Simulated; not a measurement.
# MgS(100) slab (72 atoms): cheaper and dearer calculations compared, part 3 of 4

One fixed geometry of MgS(100) slab (72 atoms) is solved on a ladder of settings. A setting counts as converged where the r.m.s. difference of forces stays under 1 % of the r.m.s. force.

Kohn-Sham DFT, PBE, PAW (set soft_2), plane waves.

The cell: 36 Mg and 36 S. Beside vacuum, support functions can miss their usual error bounds without a warning. Only the Γ point is sampled in the main run, in a cell whose shortest periodic width is 11 Å.

So far. Step 6 (Cutoff 300 eV): Forces differ from the reference by 0.71 meV/Å r.m.s., 0.25 % of their size, well within a tolerance of 1 %; the energy by +15 meV/atom. The setting is coarser than the default on purpose. Step 7 (K-mesh 2×2×1): Forces differ from the reference by 19 meV/Å r.m.s., 6.7 % of their size, far over a tolerance of 1 %; the energy by -41 meV/atom and the gap by -0.16 eV.

## 8. Charge -1 (smearing 0.025 eV, spin polarised)

One electron is added with the atoms held, which probes the frontier levels; spin is allowed. Besides, the occupations change to fermi-dirac smearing of 0.025 eV.

Contents of input.yaml:

```yaml
crystal:
  lattice:
    - [11.03087, 0.0, 0.0]
    - [0.0, 11.03087, 0.0]
    - [0.0, 0.0, 21.8]
  atoms:
    [... the 72 atom lines of step 2 ...]
total_charge: -1
kpoints:
  mp_grid: { grid: [1, 1, 1] }
hamiltonian:
  xc: pbe
scf:
  occupations: { method: fermi_dirac, width: 0.025 }
  lower_state_search: "off"
output:
  forces: true
  populations: true
  dos:
    method: { smearing: { sigma: 0.15 } }
    de: 0.1
    projected: { site_lists: { Mg: [Mg], S: [S] } }
  eigenvalues: true
  write_density: true
  write_potential: true
  volumetric_format: npy
magnetization:
  spin_polarized: true
```

On the command line:

```
dft run input.yaml --threads 4 --pin off --max-ram 8192MiB --backend cpu --events-out ev --progress --plain --runs-dir out
```

Numbers of over 12 decimals in the logs are rounded to 6 here.

What it wrote:

```text
[...]
Crystal: 72 atoms, lattice volume = 2652.626 Å³
Basis set: ecut = 420 eV, 51813 PW (Γ), exchange–correlation on 150×150×300 points (8 copies of the dense FFT grid, shifted against one another)
Bands: 361, of which v1, the nominal top of the filled ones, is band 289 counted from 1 (288 counted from 0)
Symmetry: 1 space group operations
[...]
k-points: 1
[...]
SCF iter   1: F=—  HF=-101841.029307 eV  |F-HF|=—  |Δ(HF+E_count)|=         —  Δρ=1.65e-2 (↑1.65e-2 ↓1.65e-2)  dr2=6.04e1  dr2_m=0.00e0  M=0.000 μB ∫|m|=0.000 μB  β_m=0.30  ethr=3.10e-3  ⟨swp⟩=7.0  Hψ=1654  notcnv=0  defer=33
[...]
spin=Collinear: Resta preconditioning applied to the charge; magnetization (m = ρ↑ − ρ↓) channel mixes plain (no charge-response kernel on spin).
SCF iter   2: F=—  HF=-101827.101640 eV  |F-HF|=—  |Δ(HF+E_count)|=    1.39e1  Δρ=9.98e-3 (↑9.98e-3 ↓9.98e-3)  dr2=2.14e1  dr2_m=0.00e0  M=0.000 μB ∫|m|=0.000 μB  β_m=0.51  ethr=3.10e-3  ⟨swp⟩=3.0  Hψ=535  notcnv=0  defer=66
SCF iter   3: F=—  HF=-101820.443269 eV  |F-HF|=—  |Δ(HF+E_count)|=    6.66e0  Δρ=3.14e-3 (↑2.79e-3 ↓3.14e-3)  dr2=8.38e-1  dr2_m=5.26e-3  M=1.378 μB ∫|m|=1.378 μB  ethr=3.10e-3  ⟨swp⟩=3.0  Hψ=452  notcnv=0  defer=66
[...]
SCF iter  13: F=—  HF=-101821.106438 eV  |F-HF|=—  |Δ(HF+E_count)|=   2.33e-6  Δρ=1.04e-6 (↑1.04e-6 ↓1.04e-6)  dr2=1.18e-7  dr2_m=0.00e0  M=0.000 μB ∫|m|=0.000 μB  β_m=0.68  ethr=2.10e-10  ⟨swp⟩=4.0  Hψ=450  notcnv=0  defer=57
SCF iter  14: F=-101821.106438 eV  HF=-101821.106438 eV  |F-HF|=5.02e-8  |Δ(HF+E_count)|=   3.92e-7  Δρ=2.22e-7 (↑2.22e-7 ↓2.22e-7)  dr2=1.01e-8  dr2_m=0.00e0  M=0.000 μB ∫|m|=0.000 μB  ethr=1.73e-11  ⟨swp⟩=27.0  Hψ=3253  notcnv=0
SCF 1 converged in 14 iterations: F = -101821.106438 eV  dr2 = 1.01e-8
[...]
SCF converged after 14 iterations
Magnetization: 0.0000 μB (288.5000 up, 288.5000 down)
Absolute magnetization: 0.0000 μB (∫|ρ↑−ρ↓|)
[...]
Per-site moments (μB) at R_I (Å): [(0.0, 1.063254), (0.0, 1.057361), (0.0, 1.076149), (0.0, 1.063203), (0.0, 1.065391), (0.0, 1.050012), (0.0, 1.069016), (0.0, 1.060039), [...]
Free energy (F): -101821.106438 eV
[...]
Internal energy: -101821.071781 eV  (E = F + TS)
E sigma→0 (E₀):  -101821.089110 eV
Entropy (-TS):   -0.034658 eV (-0.481 meV/atom)
Fermi energy:    3.468509 eV
[...]
Σ components = -101821.106438   (vs F -101821.106438, Δ=0.00e0)
--- Forces (eV/Å), atoms counted from 1 ---
  atom   1  Mg    -0.14440493    -0.00689034     0.63768677
  atom   2  S     -0.07838241     0.08662199    -0.51621994
  atom   3  Mg     0.01294018    -0.04696481    -0.03032098
  atom   4  S      0.09835057    -0.20713846    -0.18083214
[...]
atom  72  S      0.01598398     0.24803049     0.61420431
  max |Σ_I F_I| component: 5.11e-5 eV/Å
--- Band table (eV) ---
[...]
--- Löwdin populations: 72 sites ---
  site symbol       q [e]    m [muB]
     0     Mg      8.5772     0.0000
     1      S      7.3085     0.0000
     2     Mg      8.5623     0.0000
[...]
71      S      7.3072     0.0000
  spilling = 0.009238 (of n_electrons = 577.000000)
```

The job ended after 47 s (4 threads of Arm Neoverse V2, shared host; peak memory 4.4 GiB).

The program notes that spin was on with no starting moments.

Keys that differ from the reference: magnetization.spin_polarized = true, scf.lower_state_search = "off", scf.occupations.method = "fermi_dirac", scf.occupations.width = 0.025 and total_charge = -1.

Forces differ from the reference by 19 meV/Å r.m.s., 6.6 % of their size. It took 47 s and 14 cycles; the reference's time can't be set against it, since the two runs asked for unlike analyses. The charged cell sits on a uniform background, and 2 levels, counted over both spins, are partly filled, with a moment of 0.00 μB; smearing, self-interaction or a start without moments can each leave the charge so.

The run gave:

```
free energy                             : -101821.1064 eV
free energy per atom                    : -1414.1820 eV/atom
SCF cycles                              : 14
r.m.s. force component                  : 0.2708 eV/Å
longest force                           : 0.7885 eV/Å
Fermi energy                            : 3.469 eV
levels partly filled by over 2 per cent : 2
spilling of the projection              : 0.009238
```

Length of the force by element and coordination:

```tsv
element	coordination	atoms	mean length of the force (eV/Å)	spread	least	most
Mg	all	36	0.380	0.228	0.0574	0.740
Mg	5	18	0.598	0.0671	0.470	0.740
Mg	6	18	0.162	0.0637	0.0574	0.355
S	all	36	0.450	0.203	0.12	0.788
S	5	18	0.630	0.0873	0.446	0.788
S	6	18	0.27	0.0991	0.12	0.447
```

Löwdin charges by element and coordination (they lack the spilled electrons, 0.074 e an atom on average):

```tsv
element	coordination	atoms	mean charge (e)	spread	least	most
Mg	all	36	1.43	0.0079	1.41	1.44
Mg	5	18	1.43	0.0046	1.41	1.43
Mg	6	18	1.44	0.0017	1.44	1.44
S	all	36	-1.31	0.0063	-1.32	-1.30
S	5	18	-1.31	0.0023	-1.31	-1.30
S	6	18	-1.32	0.0011	-1.32	-1.32
```

States in the cell by windows of 1 eV, zero at the Fermi level; the larger projections on atomic orbitals stand beside the total:

```tsv
from (eV)	to (eV)	total up	total down	S p	Mg s	S s
-18	-16	0.0	0.0	0.0	0.0	0.0
-16	-15	0.9	0.9	0.0	0.7	1.0
-15	-14	12.3	12.3	0.3	4.7	19.5
-14	-13	22.9	22.9	0.3	1.8	43.4
-13	-8	0.0	0.0	0.0	0.0	0.0
-8	-7	0.2	0.2	0.3	0.1	0.0
-7	-6	25.3	25.3	40.9	7.7	1.4
-6	-5	21.6	21.6	37.1	3.9	1.2
-5	-4	16.4	16.4	31.1	0.5	0.2
-4	-3	37.9	37.9	73.4	0.5	0.2
-3	-2	6.5	6.5	12.7	0.0	0.0
-2	-1	0.0	0.0	0.0	0.0	0.0
-1	0	0.4	0.4	0.0	0.5	0.2
0	1	8.9	8.9	1.7	9.1	1.0
1	2	17.0	17.0	3.0	12.8	0.9
2	3	31.8	31.8	2.8	10.3	1.6
```

The stored curve holds about 289 of the 577 electrons; the rest, give or take the few that broadening carries across the Fermi level, lie in deeper levels below its range.

The levels nearest the highest filled one (over half full), pooled over k-points and spins:

```tsv
level less the highest filled one (eV)	occupation
-0.103	1
-0.103	1
-0.0025	1
-0.0025	1
0	1
0	1
2.77	0.5
2.77	0.5
3.14	0
3.14	0
3.43	0
3.43	0
```

Planar average of the electrostatic potential energy along the normal, with the Fermi level as zero, after a running mean with a triangular window 4 Å wide at its base:

```tsv
height (Å)	potential energy (eV)
0.0	1.50
0.6	1.51
1.3	1.55
1.9	1.60
2.5	1.67
3.1	1.74
3.8	1.78
4.4	1.59
4.9	0.59
5.5	-1.47
6.2	-4.50
6.8	-6.19
7.4	-6.40
8.0	-6.06
8.7	-6.06
9.3	-6.41
9.9	-6.41
10.5	-6.05
11.2	-5.99
11.8	-6.31
12.4	-6.45
12.9	-6.11
13.7	-6.01
14.2	-6.30
14.8	-6.36
15.4	-5.03
16.1	-2.09
16.7	0.15
17.3	1.43
17.9	1.76
18.6	1.75
19.2	1.68
19.8	1.61
20.3	1.56
21.1	1.51
21.7	1.50
```

Electrostatic potential energy in the ca plane at fractional y = 0.000, with atoms of Mg and S within 0.2 Å of it. With pseudopotentials it is smooth inside the atoms' cores, unlike the true potential.

Values in eV, 13 rows by 16 columns, each cell a mean:
```
  5   5   5   4  -4 -27  -2 -14 -19   0 -25  -7  -8 -23   3   6
  5   5   5   5   4   2   4   4   4   5   2   4   4   3   5   6
  5   5   5   5   4   3   4   4   4   5   3   4   5   4   5   6
  5   5   5   4  -3 -24  -2 -12 -17   0 -22  -7  -7 -23   3   6
  5   5   5   4  -7 -39  -6 -21 -25  -2 -36 -14 -13 -29   1   6
  5   5   5   5   2  -3   3   1  -1   4  -2   2   3  -1   5   6
  5   5   5   5   5   4   5   5   5   5   4   5   5   4   5   5
  5   5   5   5   1 -10   1  -4  -9   2  -9  -1  -2 -11   5   6
  5   5   5   4  -8 -43  -8 -21 -28  -3 -39 -15 -16 -31   1   6
  5   5   5   5  -1 -15   0  -4  -9   2 -13  -2  -1 -11   5   6
  5   5   5   5   5   3   5   5   5   5   4   5   5   4   5   5
  5   5   5   5   2  -2   3   2   1   4  -1   2   3  -1   5   6
  5   5   5   4  -8 -37  -5 -19 -25  -2 -35 -12 -14 -29   1   6
```
Columns run along c (16.0 Å, from fractional 0.07 to 0.81 of the cell; values clipped at the 3rd and 97th percentile), rows up along a (11.0 Å). Atoms in or near the plane, at fractional coordinates: Mg at (0.32, 0.00), Mg at (0.56, 0.00), S at (0.44, 0.00), S at (0.68, 0.00), Mg at (0.32, 0.33), Mg at (0.56, 0.33), S at (0.44, 0.34), S at (0.68, 0.34), Mg at (0.32, 0.67), Mg at (0.56, 0.67), S at (0.44, 0.67), S at (0.68, 0.67).

Valence density in the ca plane at fractional y = 0.000, with atoms of Mg and S within 0.2 Å of it. It is the smooth field of the valence electrons, not physical close to the nuclei.

Values in e/Å³, 13 rows by 16 columns, each cell a mean:
```
 0  0  2  3  0  1  1  1  4  0  1  1  0  0  0  0
 0  0  0  0  0  0  0  0  0  0  0  0  0  0  0  0
 0  0  0  0  0  0  0  0  0  0  0  0  0  0  0  0
 0  0  1  2  0  1  1  0  3  0  1  1  0  0  0  0
 0  0  4  8  0  1  1  1 10  0  1  1  0  0  0  0
 0  0  0  0  0  0  0  0  0  0  0  0  0  0  0  0
 0  0  0  0  0  0  0  0  0  0  0  0  0  0  0  0
 0  0  0  0  0  1  0  0  1  0  1  0  0  0  0  0
 0  0  4  9  0  1  1  2 12  0  1  1  0  0  0  0
 0  0  0  1  0  1  0  0  1  0  1  0  0  0  0  0
 0  0  0  0  0  0  0  0  0  0  0  0  0  0  0  0
 0  0  0  0  0  0  0  0  0  0  0  0  0  0  0  0
 0  0  4  6  0  1  1  1  9  0  1  1  0  0  0  0
```
Columns run along c (16.0 Å, from fractional 0.19 to 0.93 of the cell), rows up along a (11.0 Å). Atoms in or near the plane, at fractional coordinates: Mg at (0.32, 0.00), Mg at (0.56, 0.00), S at (0.44, 0.00), S at (0.68, 0.00), Mg at (0.32, 0.33), Mg at (0.56, 0.33), S at (0.44, 0.34), S at (0.68, 0.34), Mg at (0.32, 0.67), Mg at (0.56, 0.67), S at (0.44, 0.67), S at (0.68, 0.67).

## 9. Functional r2SCAN (500 eV)

The meta-GGA r2SCAN uses the kinetic energy density as well as the density and its gradient. Besides, the cutoff goes from 420 to 500 eV.

This step: Kohn-Sham DFT, r2SCAN, PAW (set soft_2), plane waves.

input.yaml, the sections that differ from step 8:

```yaml
hamiltonian:
  xc: r2scan
scf:
  occupations: { method: fixed }
output:
  forces: true
  populations: true
  dos:
    method: { smearing: { sigma: 0.15 } }
    de: 0.1
    projected: { site_lists: { Mg: [Mg], S: [S] } }
  eigenvalues: true
# crystal, kpoints: as in step 8
# total_charge: removed
# magnetization: removed
```

What it wrote:

```text
[...]
Crystal: 72 atoms, lattice volume = 2652.626 Å³
Basis set: ecut = 500 eV, 67319 PW (Γ), exchange–correlation on 324×324×640 points (64 copies of the dense FFT grid, shifted against one another)
Bands: 360, of which v1, the nominal top of the filled ones, is band 288 counted from 1 (287 counted from 0)
Symmetry: 1 space group operations
[...]
k-points: 1
[...]
SCF iter   1: F=—  HF=-102067.323025 eV  |F-HF|=—  |Δ(HF+E_count)|=         —  Δρ=5.13e-3  dr2=3.81e-1  dr2_τ=2.87e-1  ethr=1.77e-3  ⟨swp⟩=5.0  Hψ=1176  notcnv=0  defer=70
[...]
SCF iter   6: F=—  HF=-102069.041756 eV  |F-HF|=—  |Δ(HF+E_count)|=   1.39e-3  Δρ=5.33e-6  dr2=3.49e-6  dr2_τ=6.76e-8  ethr=1.99e-9  ⟨swp⟩=3.0  Hψ=819  notcnv=0  defer=66
SCF iter   7: F=-102069.041756 eV  HF=-102069.041756 eV  |F-HF|=2.94e-8  |Δ(HF+E_count)|=   4.05e-7  Δρ=1.66e-6  dr2=5.91e-8  dr2_τ=2.87e-9  ethr=1.74e-11  ⟨swp⟩=23.0  Hψ=2827  notcnv=0
SCF 1 converged in 7 iterations: F = -102069.041756 eV  dr2 = 5.91e-8
[...]
SCF converged after 7 iterations
Free energy (F): -102069.041756 eV
[...]
Internal energy: -102069.041756 eV  (E = F + TS)
E sigma→0 (E₀):  -102069.041756 eV
Fermi energy:    0.331819 eV
[...]
Σ components = -102069.041756   (vs F -102069.041756, Δ=0.00e0)
--- Forces (eV/Å), atoms counted from 1 ---
  atom   1  Mg    -0.15446478    -0.01505589     0.79326046
  atom   2  S     -0.09864234     0.09416413    -0.53231573
  atom   3  Mg     0.01643605    -0.05002910    -0.00476504
  atom   4  S      0.10840119    -0.22195469    -0.23561797
[...]
atom  72  S      0.01337514     0.27344089     0.61957610
  max |Σ_I F_I| component: 1.75e-3 eV/Å
--- Band table (eV) ---
[...]
--- Löwdin populations: 72 sites ---
  site symbol       q [e]
     0     Mg      8.5102
     1      S      7.3431
     2     Mg      8.5261
[...]
71      S      7.3423
  spilling = 0.008434 (of n_electrons = 576.000000)
```

The job ended after 66 s (4 threads; peak memory 6.1 GiB; 4.3 min of CPU time).

Forces differ from the reference by 26 meV/Å r.m.s., 9.1 % of their size; the gap by +0.71 eV. It took 66 s and 7 cycles; the reference's time can't be set against it, since the two runs asked for unlike analyses.

## 10. Cutoff 500 eV

The basis is enlarged, to see how much basis error the reference still holds. It goes from 420 to 500 eV.

This step: Kohn-Sham DFT, PBE, PAW (set soft_2), plane waves.

input.yaml, the sections that differ from step 9:

```yaml
hamiltonian:
  xc: pbe
output:
  forces: true
  populations: true
  dos:
    method: { smearing: { sigma: 0.08 } }
    de: 0.1
    projected: { site_lists: { Mg: [Mg], S: [S] } }
  eigenvalues: true
basis:
  ecutwfc: "500 eV"
# crystal, kpoints, scf: as in step 9
```

What it wrote:

```text
[...]
Crystal: 72 atoms, lattice volume = 2652.626 Å³
Basis set: ecut = 500 eV, 67319 PW (Γ), exchange–correlation on 162×162×320 points (8 copies of the dense FFT grid, shifted against one another)
Bands: 360, of which v1, the nominal top of the filled ones, is band 288 counted from 1 (287 counted from 0)
Symmetry: 1 space group operations
[...]
k-points: 1
[...]
SCF iter   1: F=—  HF=-101824.545139 eV  |F-HF|=—  |Δ(HF+E_count)|=         —  Δρ=1.32e-3  dr2=7.16e-2  ethr=1.77e-3  ⟨swp⟩=5.0  Hψ=1162  notcnv=0  defer=69
[...]
SCF iter   6: F=—  HF=-101824.535680 eV  |F-HF|=—  |Δ(HF+E_count)|=   9.73e-6  Δρ=3.08e-6  dr2=4.85e-7  ethr=1.01e-9  ⟨swp⟩=2.0  Hψ=439  notcnv=0  defer=66
SCF iter   7: F=-101824.535680 eV  HF=-101824.535680 eV  |F-HF|=4.93e-9  |Δ(HF+E_count)|=   3.80e-7  Δρ=8.70e-7  dr2=4.30e-8  ethr=1.74e-11  ⟨swp⟩=24.0  Hψ=2841  notcnv=0
SCF 1 converged in 7 iterations: F = -101824.535680 eV  dr2 = 4.30e-8
[...]
SCF converged after 7 iterations
Free energy (F): -101824.535680 eV
[...]
Internal energy: -101824.535680 eV  (E = F + TS)
E sigma→0 (E₀):  -101824.535680 eV
Fermi energy:    0.552535 eV
[...]
Σ components = -101824.535680   (vs F -101824.535680, Δ=0.00e0)
--- Forces (eV/Å), atoms counted from 1 ---
  atom   1  Mg    -0.14950495    -0.01463308     0.70571481
  atom   2  S     -0.09574392     0.09198411    -0.53317021
  atom   3  Mg     0.01330725    -0.04665172    -0.01280384
  atom   4  S      0.10110507    -0.21003511    -0.21933412
[...]
atom  72  S      0.01490510     0.26230181     0.61981725
  max |Σ_I F_I| component: 1.11e-5 eV/Å
--- Band table (eV) ---
[...]
--- Löwdin populations: 72 sites ---
  site symbol       q [e]
     0     Mg      8.5453
     1      S      7.3028
     2     Mg      8.5584
[...]
71      S      7.3013
  spilling = 0.008852 (of n_electrons = 576.000000)
```

It took 35 s on 4 threads; peak memory 3.4 GiB; 2.2 min of CPU time.

Forces differ from the reference by 0.04 meV/Å r.m.s., 0.014 % of their size, well within a tolerance of 1 %; the energy by -0.16 meV/atom.

## 11. A repeat

The input is that of the reference in all keys that bear on the result, so the run is a repeat.

input.yaml, the sections that differ from step 10:

```yaml
kpoints:
  mp_grid: { grid: [1, 1, 1], shift: [0.0, 0.0, 0.0] }
output:
  forces: true
  populations: true
  dos:
    method: { smearing: { sigma: 0.1 } }
    de: 0.1
    projected: { site_lists: { Mg: [Mg], S: [S] } }
  eigenvalues: true
# crystal, hamiltonian, scf: as in step 10
# basis: removed
```

What it wrote:

```text
[...]
Crystal: 72 atoms, lattice volume = 2652.626 Å³
Basis set: ecut = 420 eV, 51813 PW (Γ), exchange–correlation on 150×150×300 points (8 copies of the dense FFT grid, shifted against one another)
Bands: 360, of which v1, the nominal top of the filled ones, is band 288 counted from 1 (287 counted from 0)
Symmetry: 1 space group operations
[...]
k-points: 1
[...]
SCF iter   1: F=—  HF=-101824.534907 eV  |F-HF|=—  |Δ(HF+E_count)|=         —  Δρ=1.30e-3  dr2=7.06e-2  ethr=1.77e-3  ⟨swp⟩=5.0  Hψ=1162  notcnv=0  defer=69
[...]
SCF iter   6: F=—  HF=-101824.524053 eV  |F-HF|=—  |Δ(HF+E_count)|=   9.09e-6  Δρ=3.31e-6  dr2=5.69e-7  ethr=1.10e-9  ⟨swp⟩=2.0  Hψ=439  notcnv=0  defer=66
SCF iter   7: F=-101824.524054 eV  HF=-101824.524054 eV  |F-HF|=1.01e-8  |Δ(HF+E_count)|=   4.26e-7  Δρ=8.98e-7  dr2=4.36e-8  ethr=1.74e-11  ⟨swp⟩=23.0  Hψ=2817  notcnv=0
SCF 1 converged in 7 iterations: F = -101824.524054 eV  dr2 = 4.36e-8
[...]
SCF converged after 7 iterations
Free energy (F): -101824.524054 eV
[...]
Internal energy: -101824.524054 eV  (E = F + TS)
E sigma→0 (E₀):  -101824.524054 eV
Fermi energy:    0.552566 eV
[...]
Σ components = -101824.524054   (vs F -101824.524054, Δ=0.00e0)
--- Forces (eV/Å), atoms counted from 1 ---
  atom   1  Mg    -0.14950307    -0.01462909     0.70562831
  atom   2  S     -0.09574788     0.09197616    -0.53326337
  atom   3  Mg     0.01330587    -0.04664323    -0.01281035
  atom   4  S      0.10111015    -0.21004896    -0.21933016
[...]
atom  72  S      0.01490781     0.26230585     0.61991925
  max |Σ_I F_I| component: 2.48e-5 eV/Å
--- Band table (eV) ---
[...]
--- Löwdin populations: 72 sites ---
  site symbol       q [e]
     0     Mg      8.5453
     1      S      7.3028
     2     Mg      8.5584
[...]
71      S      7.3013
  spilling = 0.008852 (of n_electrons = 576.000000)
```

Elapsed: 26 s, on 4 threads; peak memory 2.7 GiB; 1.7 min of CPU time.

Forces differ from the reference by 0.001 meV/Å r.m.s., 2.0e-4 % of their size.

## 12. Cost against change

Each row is set against the plane-wave reference (Kohn-Sham DFT, PBE, PAW (set soft_2), plane waves; r.m.s. force component 0.282 eV/Å). Energies are set beside the reference only for runs with its functional, potentials and electron count. Times are for 4 threads of Arm Neoverse V2, shared host. The reference's time includes ELF and grids, which some other runs skip.

```tsv
run	Δ force, r.m.s. (meV/Å)	share of r.m.s. force (%)	Δ energy (meV/atom)	Δ gap (eV)	cycles	time	host memory (GiB)
reference	-	-	-	-	7	29 s	2.7
own harder PAW set (620 eV)	0.669	0.237	-	-0.0038	10	53 s	5.4
support functions low	0.791	0.28	-0.459	2.0e-4	14	93 s	3.3
isolated slab (cell lengthened by the program)	0.212	0.075	-2.0e-4	0.0022	8	57 s	4.7
cutoff 300 eV	0.711	0.252	14.8	0.0034	8	17 s	1.8
k-mesh 2×2×1	19.0	6.74	-41.1	-0.162	7	2.1 min	6.3
charge -1 (smearing 0.025 eV, spin polarised)	18.7	6.64	-	-	14	47 s	4.4
functional r2SCAN (500 eV)	25.7	9.09	-	0.706	7	66 s	6.1
cutoff 500 eV	0.04	0.014	-0.162	0	7	35 s	3.4
repeat of the reference	0.001	2.0e-4	0	0	7	26 s	2.7
```

(Continued in part 4 of 4.)

[Logs are printed without paths, hosts, clocks, repeated set-up lines and the standing remarks that a program may print on its own settings, such as how far it seeks lower states.]

[Hosts, paths, dates, database ids (printed as entryN), source tags and the programs' standing remarks are cut or masked in the printed files.]
